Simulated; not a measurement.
# Stack of Nb2NS2 MXene under Ta2NF2 MXene, shifted by two thirds of the diagonal in a perpendicular field, part 2 of 3

Wanted: the out-of-plane response of the stack of Nb2NS2 MXene under Ta2NF2 MXene, shifted by two thirds of the diagonal. A positive field points along +c.

Plane-wave DFT, LDA, built-in PAW.

So far. Step 2 (Relaxation): The lattice constant a goes from 3.117 to 3.242 Å.

## 3. Single point, field 0, start network

A sawtooth potential applies the field, turning back in the middle of the vacuum. With the dipole correction the typed value is the field outside the slab. The induced dipole is small, so the SCF threshold is tight.

The cell differs from the one that the last finished run ended in (c 57.849 → 30.373 Å).

input.yaml reads:

```yaml
crystal:
  lattice:
    - [3.2418580211, 0.0, 0.0]
    - [-1.6209290105, 2.8075314017, 0.0]
    - [0.0, 0.0, 30.3728445551]
  atoms:
    - { symbol: S, position: [0.3333333333, 0.6666666667, 0.2963173233] }
    - { symbol: Nb, position: [0.6666666667, 0.3333333333, 0.3488575552] }
    - { symbol: "N", position: [0.0, 0.0, 0.3857977199] }
    - { symbol: Nb, position: [0.3333333333, 0.6666666667, 0.4228540586] }
    - { symbol: S, position: [0.6666666667, 0.3333333333, 0.4755796458] }
    - { symbol: F, position: [0.0, 0.0, 0.5564985745] }
    - { symbol: Ta, position: [0.3333333333, 0.6666666667, 0.5961334325] }
    - { symbol: "N", position: [0.6666666667, 0.3333333333, 0.6293225297] }
    - { symbol: Ta, position: [0.0, 0.0, 0.6616589614] }
    - { symbol: F, position: [0.3333333333, 0.6666666667, 0.7036826767] }
kpoints:
  mp_grid: { grid: [18, 18, 1] }
  band_path:
    path: [[0, 0, 0], [0.5, 0, 0], [0.33333333, 0.33333333, 0], [0, 0, 0]]
    npoints: 16
hamiltonian:
  xc: lda
scf:
  occupations: { method: fermi_dirac, width: 0.05 }
  convergence: { dr2_threshold: 1.0e-10 }
efield:
  axis: 3
  dipole_correction: true
  ramp_position: 0.97
  ramp_width: 0.06
  amplitude: 0
output:
  dos: { projected: true, e_range: [-6, 5] }
  bader: true
  write_potential: true
  write_density: true
  volumetric_format: npy
  elf: true
```

The run is started by

```
$ dft run input.yaml --threads 4 --pin off --max-ram 12288MiB --backend cpu --events-out ev --progress --plain --runs-dir out
```

Numbers of over 12 decimals in the logs are rounded to 6 here.

Log:

```text
[...]
Crystal: 10 atoms, lattice volume = 276.442 Å³
Basis set: ecut = 420 eV, 5489 PW (Γ)
Bands: 54, of which v1, the nominal top of the filled ones, is band 44 counted from 1 (43 counted from 0)
Symmetry: 6 space group operations
[...]
k-points: 37 of 324 (time reversal used)
[...]
SCF iter   1: F=—  HF=-32333.461794 eV  |F-HF|=—  |Δ(HF+E_count)|=         —  Δρ=1.11e-2  dr2=1.53e0  ethr=1.77e-3  p=0.086 e·Å  D=5.63e-2 V/Å  ΔV_dip=-1.71 eV  dr2_dipole=4.76e-1  V_vac-E_F(+/−)=4.16/5.87 eV  ⟨swp⟩=9.3  Hψ=10661  notcnv=0  defer=9
efield: sawtooth ramp at fractional position 0.9700 (set: `efield.ramp_position`, or a place that a band, a saddle search or an elastic batch's reference lends), width 0.0600; the density the first Hamiltonian is built on has a dipole p = 0.086 e·Å; the dipole correction subtracts the counter field D = 5.63e-2 V/Å, which shifts the + side's vacuum level by -1.71 eV against the − side's; the planar-averaged density in the ramp window peaks in size at 1.9e-5 e/Å³
[...]
SCF iter   2: F=—  HF=-32333.422858 eV  |F-HF|=—  |Δ(HF+E_count)|=   3.89e-2  Δρ=9.67e-3  dr2=1.95e-1  ethr=1.74e-3  p=0.102 e·Å  D=6.65e-2 V/Å  ΔV_dip=-2.02 eV  dr2_dipole=1.82e-2  V_vac-E_F(+/−)=3.53/5.55 eV  ⟨swp⟩=2.5  Hψ=3467  notcnv=0  defer=46
[...]
SCF iter  11: F=-32333.378980 eV  HF=-32333.378980 eV  |F-HF|=2.18e-11  |Δ(HF+E_count)|=  7.28e-12  Δρ=4.77e-8  dr2=7.71e-12  ethr=1.00e-12  p=0.101 e·Å  D=6.60e-2 V/Å  ΔV_dip=-2.01 eV  dr2_dipole=8.76e-13  V_vac-E_F(+/−)=3.58/5.59 eV  ⟨swp⟩=2.0  Hψ=3780  notcnv=0
SCF 1 converged in 11 iterations: F = -32333.378980 eV  dr2 = 7.71e-12
[...]
NSCF: frozen V_eff on 49 k-points
efield: sawtooth ramp at fractional position 0.9700 (kept from the solve that this one continues, or follows in the run), width 0.0600; the density the first Hamiltonian is built on has a dipole p = 0.101 e·Å; the dipole correction subtracts the counter field D = 6.60e-2 V/Å, which shifts the + side's vacuum level by -2.01 eV against the − side's; the planar-averaged density in the ramp window peaks in size at 2.4e-6 e/Å³
[...]
SCF converged after 11 iterations
Free energy (F): -32333.378980 eV
[...]
Internal energy: -32333.354545 eV  (E = F + TS)
E sigma→0 (E₀):  -32333.366762 eV
Entropy (-TS):   -0.024435 eV (-2.443 meV/atom)
Fermi energy:    4.707104 eV
Dipole field:    D = 0.066043 V/Å  (p = 0.100894 e·Å, saw-weighted, corrected)
Work function:   Φ+ = 3.5846 eV   Φ− = 5.5905 eV
Levels:          The Fermi level and band energies are counted from a zero that moves with the ramp; work functions are not
[...]
--- Band table (eV; the first three rows and the last of 37) ---
  k-point 0: bands = [... 40 lower, 3.2331, 3.2331, 3.9538, 3.9538, 4.0842, 4.3211, 4.7483, 5.4216, ... 6 higher]
  k-point 1: bands = [... 40 lower, 2.9846, 3.0333, 3.8413, 4.1383, 4.1913, 4.4433, 4.8775, 5.5315, ... 6 higher]
  k-point 2: bands = [... 40 lower, 2.6922, 2.7508, 3.5486, 4.3305, 4.3850, 4.6702, 5.2059, 5.5851, ... 6 higher]
  k-point 36: bands = [... 40 lower, 3.0861, 3.1901, 3.1903, 4.4835, 4.5559, 5.0332, 6.7729, 6.8962, ... 6 higher]
--- Bader charges: 10 sites ---
  site symbol  charge [e]  shift [e]
     0      S     -0.7936     0.0009
     1     Nb      1.6359     0.0014
     2      N     -1.6827     0.0009
     3     Nb      1.6193     0.0013
     4      S     -0.8375     0.0009
     5      F     -0.7823     0.0008
     6     Ta      1.6831     0.0001
     7      N     -1.6965     0.0021
     8     Ta      1.6354     0.0000
     9      F     -0.7812     0.0011
  estimated error of the sums over rays = 9.0e-4 e
```

Wall time 84 s (4 threads of Intel Xeon Platinum 8375C at 2.90GHz (Ice Lake), shared host); peak memory 1.1 GiB.

In the SCF lines HF is the Harris–Foulkes energy and dr2 the Hartree energy of the density residual, in eV; the loop may stop once dr2 is under the threshold and the program's other checks hold. Hψ counts applications of the Hamiltonian.

This step gave:

```yaml
energy_at_zero_smearing: -32333.3668 eV
work_function_upper_face: 3.585 eV
work_function_lower_face: 5.590 eV
dipole_along_the_normal: 0.1009 e·Å
step_between_the_vacuum_levels: -2.006 eV
```

Running mean over a fixed 2.7 Å (it still follows the layers) of the planar mean; the ramp of the sawtooth is left out. The electron's electrostatic potential energy less the Fermi level by z:

z (Å), electron's electrostatic potential energy less the Fermi level (eV) and a bar from the least value:
```
        4        5.6 ##############################
        5        5.6 ##############################
        6        5.6 ##############################
        7        4.9 #############################
        8        0.5 #######################
        9       -5.0 ###############
       10      -11.5 ######
       11      -13.1 ####
       12      -14.5 ##
       13      -12.2 #####
       14       -8.9 ##########
       15       -2.2 ###################
       16       -1.7 ####################
       17       -7.1 ############
       18      -13.2 ####
       19      -16.1 
       20      -13.7 ###
       21       -8.9 ##########
       22       -1.4 ####################
       23        2.8 ##########################
       24        3.6 ###########################
       25        3.6 ###########################
       26        3.6 ###########################
       27        3.6 ###########################
```

The density of states has structure finer than the step of the table below, so its rows give means over 0.2 eV, whole bins alone (the curve runs from -6 to 1.83 eV). Peaks (eV: height): -4.87: 10.5, -2.72: 11.2, 0.89: 10.2, 1.20: 12.1, 1.33: 10.9, 1.61: 11.0, 1.75: 11.9.

Table of density of states by energy, zero at the Fermi level; means over each step:

```tsv
energy (eV)	density of states (states/eV a cell)
-5.8	2.83
-5.6	0.117
-5.4	1.40
-5.2	3.79
-5.0	4.82
-4.8	4.40
-4.6	1.13
-4.4	1.89
-4.2	3.51
-4.0	2.74
-3.8	4.31
-3.6	4.52
-3.4	4.53
-3.2	5.57
-3.0	6.27
-2.8	6.89
-2.6	6.30
-2.4	4.38
-2.2	2.68
-2.0	4.17
-1.8	4.15
-1.6	2.46
-1.4	2.80
-1.2	2.95
-1.0	2.01
-0.8	1.46
-0.6	2.07
-0.4	4.04
-0.2	3.89
0.0	3.28
0.2	3.54
0.4	3.87
0.6	2.47
0.8	4.21
1.0	5.83
1.2	7.94
1.4	7.54
1.6	7.48
```

Projected DOS per atom over height of the atomic layer and energy from the Fermi level. Layers: S Nb N Nb S F Ta N Ta F from below.

Values in states/eV, 22 rows by 10 columns, each cell a mean:
```
0.20 1.14 0.23 1.13 0.21 0.17 1.96 0.18 2.02 0.16
0.25 1.94 0.55 1.94 0.21 0.09 1.03 0.14 1.22 0.12
0.18 1.27 0.44 1.25 0.16 0.09 0.77 0.16 1.00 0.12
0.14 0.54 0.11 0.59 0.15 0.03 0.53 0.13 0.50 0.03
0.17 0.51 0.10 0.56 0.17 0.04 0.96 0.21 0.93 0.04
0.22 0.50 0.09 0.55 0.21 0.05 0.82 0.13 0.88 0.05
0.30 0.43 0.12 0.46 0.30 0.04 0.66 0.10 0.71 0.05
0.15 0.20 0.07 0.21 0.13 0.03 0.40 0.04 0.41 0.03
0.36 0.46 0.13 0.50 0.30 0.04 0.42 0.03 0.42 0.03
0.37 0.35 0.12 0.37 0.31 0.04 0.44 0.03 0.44 0.04
0.85 0.47 0.21 0.40 0.63 0.05 0.72 0.03 0.71 0.04
0.88 0.45 0.11 0.38 0.52 0.02 0.32 0.02 0.32 0.02
1.86 0.83 0.24 0.80 1.54 0.06 0.47 0.04 0.46 0.05
1.23 0.57 0.21 0.62 1.50 0.13 0.77 0.05 0.77 0.10
1.15 0.56 0.15 0.52 1.34 0.08 0.47 0.02 0.47 0.06
1.04 0.54 0.15 0.46 1.03 0.09 0.52 0.01 0.51 0.06
0.64 0.49 0.13 0.58 0.99 0.03 0.06 0.00 0.06 0.01
0.50 0.48 0.07 0.47 0.54 0.01 0.00 0.00 0.00 0.00
1.16 0.63 0.27 0.50 0.82 0.02 0.00 0.00 0.00 0.00
0.93 0.72 0.30 0.85 1.29 0.04 0.01 0.00 0.00 0.00
0.22 0.15 0.08 0.15 0.33 0.01 0.00 0.00 0.00 0.00
0.09 0.31 1.27 0.32 0.11 0.00 0.00 0.00 0.00 0.00
```
Columns: height of the atomic layer (Å) from 9 to 21.4 (not evenly spaced); rows upwards: energy from the Fermi level (eV) from -5.96 to 1.78.

The electronic bands at the labelled points (eV, zero at the Fermi level):

```tsv
point	band 41	band 42	band 43	band 44	band 45	band 46	band 47	band 48
Γ	-1.47	-1.47	-0.75	-0.75	-0.62	-0.39	0.04	0.71
halfway	-2.07	-1.98	-1.28	-0.46	0.11	0.43	0.86	1.07
M	-2.49	-2.02	0.37	0.39	0.85	1.20	1.32	1.53
halfway	-2.96	-1.42	-0.61	-0.33	0.89	0.91	1.61	2.03
K	-1.62	-1.52	-1.52	-0.22	-0.15	0.33	2.07	2.19
halfway	-2.52	-2.02	-1.15	-0.76	0.29	1.06	1.20	1.34
Γ	-1.47	-1.47	-0.75	-0.75	-0.62	-0.39	0.04	0.71
```

Valence density in the ca plane at fractional y = 0.667, with atoms of S and Nb and Ta and F within 0.2 Å of it. It is the smooth field of the valence electrons, not physical close to the nuclei.

Ten steps, logarithmic in the rise over the least value, from '0' (0.0 e/Å³) to '9' (5.0 e/Å³), each cell a mean:
```
00000000000000000122334455555433445543213443
00000000000000000112334555555433445543223443
00000000000000001234554444444555444432112334
00000000000000001356665433345788644321111246
00000000000000002466566433346999853221001258
00000000000000002466566433347999853211001258
00000000000000001356665433345898753321111247
00000000000000001235554444444565444432112334
```
Columns run along c (16.0 Å, from fractional 0.06 to 0.59 of the cell), rows up along a (3.2 Å). Atoms in or near the plane, at fractional coordinates: S at (0.30, 0.33), Nb at (0.42, 0.33).

Electrostatic potential energy in the ca plane at fractional y = 0.667, with atoms of S and Nb and Ta and F within 0.2 Å of it. With pseudopotentials it is smooth inside the atoms' cores, unlike the true potential.

Values in eV, 5 rows by 16 columns, each cell a mean:
```
 10  10  10  10  10   8   4 -10  -3   3   3  -1   7   7   3   2
 10  10  10  10   9   5   1  -5   0  -4  -3   2   7   7  -2  -6
 10  10  10  10   9 -15 -23   3   1 -39 -34   5   9   6 -23 -42
 10  10  10  10   9 -19 -26   3   1 -47 -42   5   9   5 -30 -51
 10  10  10  10   9  -1  -7  -1   1 -16 -13   4   8   7  -8 -18
```
Columns run along c (16.0 Å, from fractional 0.10 to 0.63 of the cell; values clipped at the 3rd and 97th percentile), rows up along a (3.2 Å). Atoms in or near the plane, at fractional coordinates: S at (0.30, 0.33), Nb at (0.42, 0.33), Ta at (0.60, 0.33).

ELF in the ca plane at fractional y = 0.667, with atoms of S and Nb and Ta and F within 0.2 Å of it. It is the smooth field of the valence electrons, not physical close to the nuclei.

Ten even steps from '0' (0.00) to '9' (0.93), each cell a mean:
```
00000000000000123321232354212578874003431124
00000000000000112221332355223578874003431124
00000000000024677753222332222367763001211222
00000000001368998886212223676334421000025764
00000000002589982377422226747511100000157446
00000000002589981277422227637511100000167347
00000000001368997786312224777323320000136764
00000000000135788863111332232357652001212322
```
Columns run along c (16.0 Å, from fractional 0.10 to 0.63 of the cell), rows up along a (3.2 Å). Atoms in or near the plane, at fractional coordinates: S at (0.30, 0.33), Nb at (0.42, 0.33), Ta at (0.60, 0.33).

The work function of the upper face is 3.58 eV.

## 4. Single point, field 0.1 V/Å

input.yaml: that of step 3 with these lines changed.

```diff
@@ -29,8 +29,6 @@
   dipole_correction: true
-  ramp_position: 0.97
-  ramp_width: 0.06
-  amplitude: 0
+  ramp_position: 0.943
+  ramp_width: 0.0981
+  amplitude: 0.1
 output:
-  dos: { projected: true, e_range: [-6, 5] }
-  bader: true
   write_potential: true
@@ -38,2 +36 @@
   volumetric_format: npy
-  elf: true
```

Log:

```text
[...]
Crystal: 10 atoms, lattice volume = 276.442 Å³
Basis set: ecut = 420 eV, 5489 PW (Γ)
Bands: 54, of which v1, the nominal top of the filled ones, is band 44 counted from 1 (43 counted from 0)
Symmetry: 6 space group operations
[...]
k-points: 37 of 324 (time reversal used)
[...]
k-point 0: bands = [... 40 lower, 3.2110, 3.2110, 3.9290, 3.9290, 4.0695, 4.3065, 4.7341, 5.3980, ... 6 higher]
  k-point 1: bands = [... 40 lower, 2.9616, 3.0107, 3.8171, 4.1140, 4.1787, 4.4245, 4.8650, 5.5087, ... 6 higher]
  k-point 2: bands = [... 40 lower, 2.6654, 2.7277, 3.5244, 4.3169, 4.3612, 4.6474, 5.1974, 5.5690, ... 6 higher]
  k-point 36: bands = [... 40 lower, 3.0702, 3.1728, 3.1740, 4.4615, 4.5312, 5.0094, 6.7560, 6.8814, ... 6 higher]
[key lines of the parts left out:]
SCF converged after 13 iterations
Free energy (F): -32333.392506 eV
Fermi energy:    4.687006 eV
Dipole field:    D = 0.111037 V/Å  (p = 0.169633 e·Å, saw-weighted, corrected)
```

The job ended after 46 s (4 threads; peak memory 1.1 GiB; 2.8 min of CPU time).

The dipole is 0.170 e·Å, 0.0687 e·Å from its value without field.

## 5. Atoms held, field -0.1 V/Å

input.yaml: that of step 4 with these lines changed.

```diff
@@ -31,3 +31,3 @@
   ramp_width: 0.0981
-  amplitude: 0.1
+  amplitude: -0.1
 output:
```

Log:

```text
[...]
Crystal: 10 atoms, lattice volume = 276.442 Å³
Basis set: ecut = 420 eV, 5489 PW (Γ)
Bands: 54, of which v1, the nominal top of the filled ones, is band 44 counted from 1 (43 counted from 0)
Symmetry: 6 space group operations
[...]
k-points: 37 of 324 (time reversal used)
[...]
k-point 0: bands = [... 40 lower, 3.2224, 3.2224, 3.9457, 3.9457, 4.0651, 4.3032, 4.7298, 5.4124, ... 6 higher]
  k-point 1: bands = [... 40 lower, 2.9748, 3.0230, 3.8328, 4.1297, 4.1703, 4.4294, 4.8572, 5.5213, ... 6 higher]
  k-point 2: bands = [... 40 lower, 2.6863, 2.7411, 3.5399, 4.3109, 4.3761, 4.6602, 5.1809, 5.5668, ... 6 higher]
  k-point 36: bands = [... 40 lower, 3.0693, 3.1734, 3.1750, 4.4725, 4.5477, 5.0241, 6.7570, 6.8781, ... 6 higher]
[key lines of the parts left out:]
SCF converged after 13 iterations
Free energy (F): -32333.372330 eV
Fermi energy:    4.694365 eV
Dipole field:    D = 0.021000 V/Å  (p = 0.032082 e·Å, saw-weighted, corrected)
```

Elapsed: 45 s, on 4 threads; peak memory 1.1 GiB; 2.8 min of CPU time.

The dipole is 0.0321 e·Å, -0.0688 e·Å from its value without field.

## 6. Atoms held, field 0.5 V/Å

input.yaml: that of step 5 with these lines changed.

```diff
@@ -29,5 +29,5 @@
   dipole_correction: true
-  ramp_position: 0.943
-  ramp_width: 0.0981
-  amplitude: -0.1
+  ramp_position: 0.8893
+  ramp_width: 0.2057
+  amplitude: 0.5
 output:
```

Log:

```text
[...]
Crystal: 10 atoms, lattice volume = 276.442 Å³
Basis set: ecut = 420 eV, 5489 PW (Γ)
Bands: 54, of which v1, the nominal top of the filled ones, is band 44 counted from 1 (43 counted from 0)
Symmetry: 6 space group operations
[...]
k-points: 37 of 324 (time reversal used)
[...]
k-point 0: bands = [... 40 lower, 3.1775, 3.1775, 3.8851, 3.8851, 4.0578, 4.3054, 4.7336, 5.3577, ... 6 higher]
  k-point 1: bands = [... 40 lower, 2.9243, 2.9752, 3.7751, 4.0719, 4.1764, 4.4059, 4.8701, 5.4713, ... 6 higher]
  k-point 2: bands = [... 40 lower, 2.6131, 2.6905, 3.4831, 4.3150, 4.3207, 4.6109, 5.2130, 5.5496, ... 6 higher]
  k-point 36: bands = [... 40 lower, 3.0618, 3.1575, 3.1648, 4.4289, 4.4875, 4.9691, 6.7433, 6.8739, ... 6 higher]
[key lines of the parts left out:]
SCF converged after 13 iterations
Free energy (F): -32333.515284 eV
Fermi energy:    4.661580 eV
Dipole field:    D = 0.290760 V/Å  (p = 0.444198 e·Å, saw-weighted, corrected)
```

Run time: 47 s. Hardware: 4 threads; peak memory 1.1 GiB; 2.8 min of CPU time.

The dipole is 0.444 e·Å, 0.343 e·Å from its value without field.

## 7. Single point, field -0.3 V/Å

input.yaml: that of step 6 with these lines changed.

```diff
@@ -29,6 +29,8 @@
   dipole_correction: true
-  ramp_position: 0.8893
-  ramp_width: 0.2057
-  amplitude: 0.5
+  ramp_position: 0.9407
+  ramp_width: 0.1028
+  amplitude: -0.3
 output:
+  dos: { projected: true, e_range: [-6, 5] }
+  bader: true
   write_potential: true
@@ -36 +38,2 @@
   volumetric_format: npy
+  elf: true
```

Log:

```text
[...]
Crystal: 10 atoms, lattice volume = 276.442 Å³
Basis set: ecut = 420 eV, 5489 PW (Γ)
Bands: 54, of which v1, the nominal top of the filled ones, is band 44 counted from 1 (43 counted from 0)
Symmetry: 6 space group operations
[...]
k-points: 37 of 324 (time reversal used)
[...]
--- Bader charges: 10 sites ---
  site symbol  charge [e]  shift [e]
     0      S     -0.7802     0.0009
     1     Nb      1.6376     0.0014
     2      N     -1.6827     0.0009
     3     Nb      1.6192     0.0013
     4      S     -0.8378     0.0009
     5      F     -0.7823     0.0008
     6     Ta      1.6843     0.0001
     7      N     -1.6960     0.0021
     8     Ta      1.6263     0.0000
     9      F     -0.7884     0.0011
  estimated error of the sums over rays = 8.7e-4 e
[key lines of the parts left out:]
SCF converged after 13 iterations
Free energy (F): -32333.379703 eV
Fermi energy:    4.697742 eV
Dipole field:    D = -0.069326 V/Å  (p = -0.105911 e·Å, saw-weighted, corrected)
```

It took 89 s on 4 threads; peak memory 1.1 GiB.

The dipole is -0.106 e·Å, -0.207 e·Å from its value without field.

## 8. Response, atoms held

This step: plane-wave DFT, LDA, built-in PAW; response to a field along the normal, atoms held.

The dipoles give the slope, and the difference of two potentials shows where the field is screened.

Numbers from this step:

| Quantity | Value |
| --- | --- |
| equivalent conductor thickness p/(ε₀AE) | 13.67 Å |
| distance between the outer atoms | 12.37 Å |

The dipole of the cell by applied field:

```tsv
applied field (V/Å)	dipole of the cell (e·Å)
-0.300	-0.106
-0.100	0.0321
0.000	0.101
0.100	0.170
0.500	0.444
```

Local field over the applied field, running mean. From the potentials at -0.1 and 0.1 V/Å; running mean over 2.5 Å. Local field over applied field against z:

```tsv
z (Å)	local field over applied field
5	0.998
6	0.975
7	0.828
8	0.496
9	0.168
10	0.0395
11	0.0226
12	0.00717
13	1.2e-4
14	0.00180
15	0.00794
16	0.0123
17	0.00555
18	-0.00686
19	0.00561
20	0.0694
21	0.266
22	0.584
23	0.867
24	0.979
25	0.997
26	0.999
```

The induced electron density oscillates, so the rows of the table below give means over windows of 1 Å about each position, cut where the curve ends. Its maxima inside the range that stand out by 2 % of the span (Å: e/Å³ per V/Å): 8.0: 0.00365, 10.7: 7.2e-4, 11.7: 3.0e-4, 12.8: 6.5e-5, 17.2: 1.8e-4, 18.8: 1.4e-4, 20.5: -5.0e-7, 21.5: -0.00200. Its minima: 10.1: -7.5e-4, 11.1: -1.1e-4, 12.4: -1.2e-4, 15.5: -9.5e-5, 18.4: -3.5e-5, 20.1: -0.00119, 21.2: -0.00260, 21.9: -0.00319.

Electrons, planar mean, per unit field. Table of induced electron density by z; means over each step:

z (Å), induced electron density (e/Å³ per V/Å) and a bar from the least value:
```
        5    0.00001 ##############
        6    0.00014 ##############
        7    0.00110 ###################
        8    0.00312 ##############################
        9    0.00112 ###################
       10   -0.00027 ############
       11    0.00022 ###############
       12    0.00007 ##############
       13    0.00002 ##############
       14   -0.00002 #############
       15   -0.00005 #############
       16   -0.00003 #############
       17    0.00013 ##############
       18    0.00002 ##############
       19   -0.00011 #############
       20   -0.00063 ##########
       21   -0.00137 ######
       22   -0.00258 
       23   -0.00078 #########
       24   -0.00011 #############
       25   -0.00002 #############
       26    0.00000 ##############
```

By hand: between -0.1 and 0.1 V/Å the dipole changes by 0.1376 e·Å, a slope of 0.6878 e·Å²/V. A perfect conductor of thickness t has p = ε₀AEt, so t = 180.95 × 0.6878 / 9.102 = 13.67 Å (e/ε₀ = 180.95 V·Å, A in Å²).

The induced dipole is that of a conductor 13.67 Å thick.

[end of part 2 of 3]

[Logs are printed without paths, hosts, clocks, repeated set-up lines and the standing remarks that a program may print on its own settings, such as how far it seeks lower states.]

[Hosts, paths, dates, database ids (printed as entryN), source tags and the programs' standing remarks are cut or masked in the printed files.]

[Maps of the electrostatic potential energy from the program leave out the sawtooth potential of an applied field or a dipole correction, so their vacuum need not be flat; planar profiles and work functions include it.]

[The density of states shown here was stored with 400 of the rows of the run's finer table, so its peaks can read low, often by over a quarter, or be missed, and its means over a window can be off by a tenth or more.]
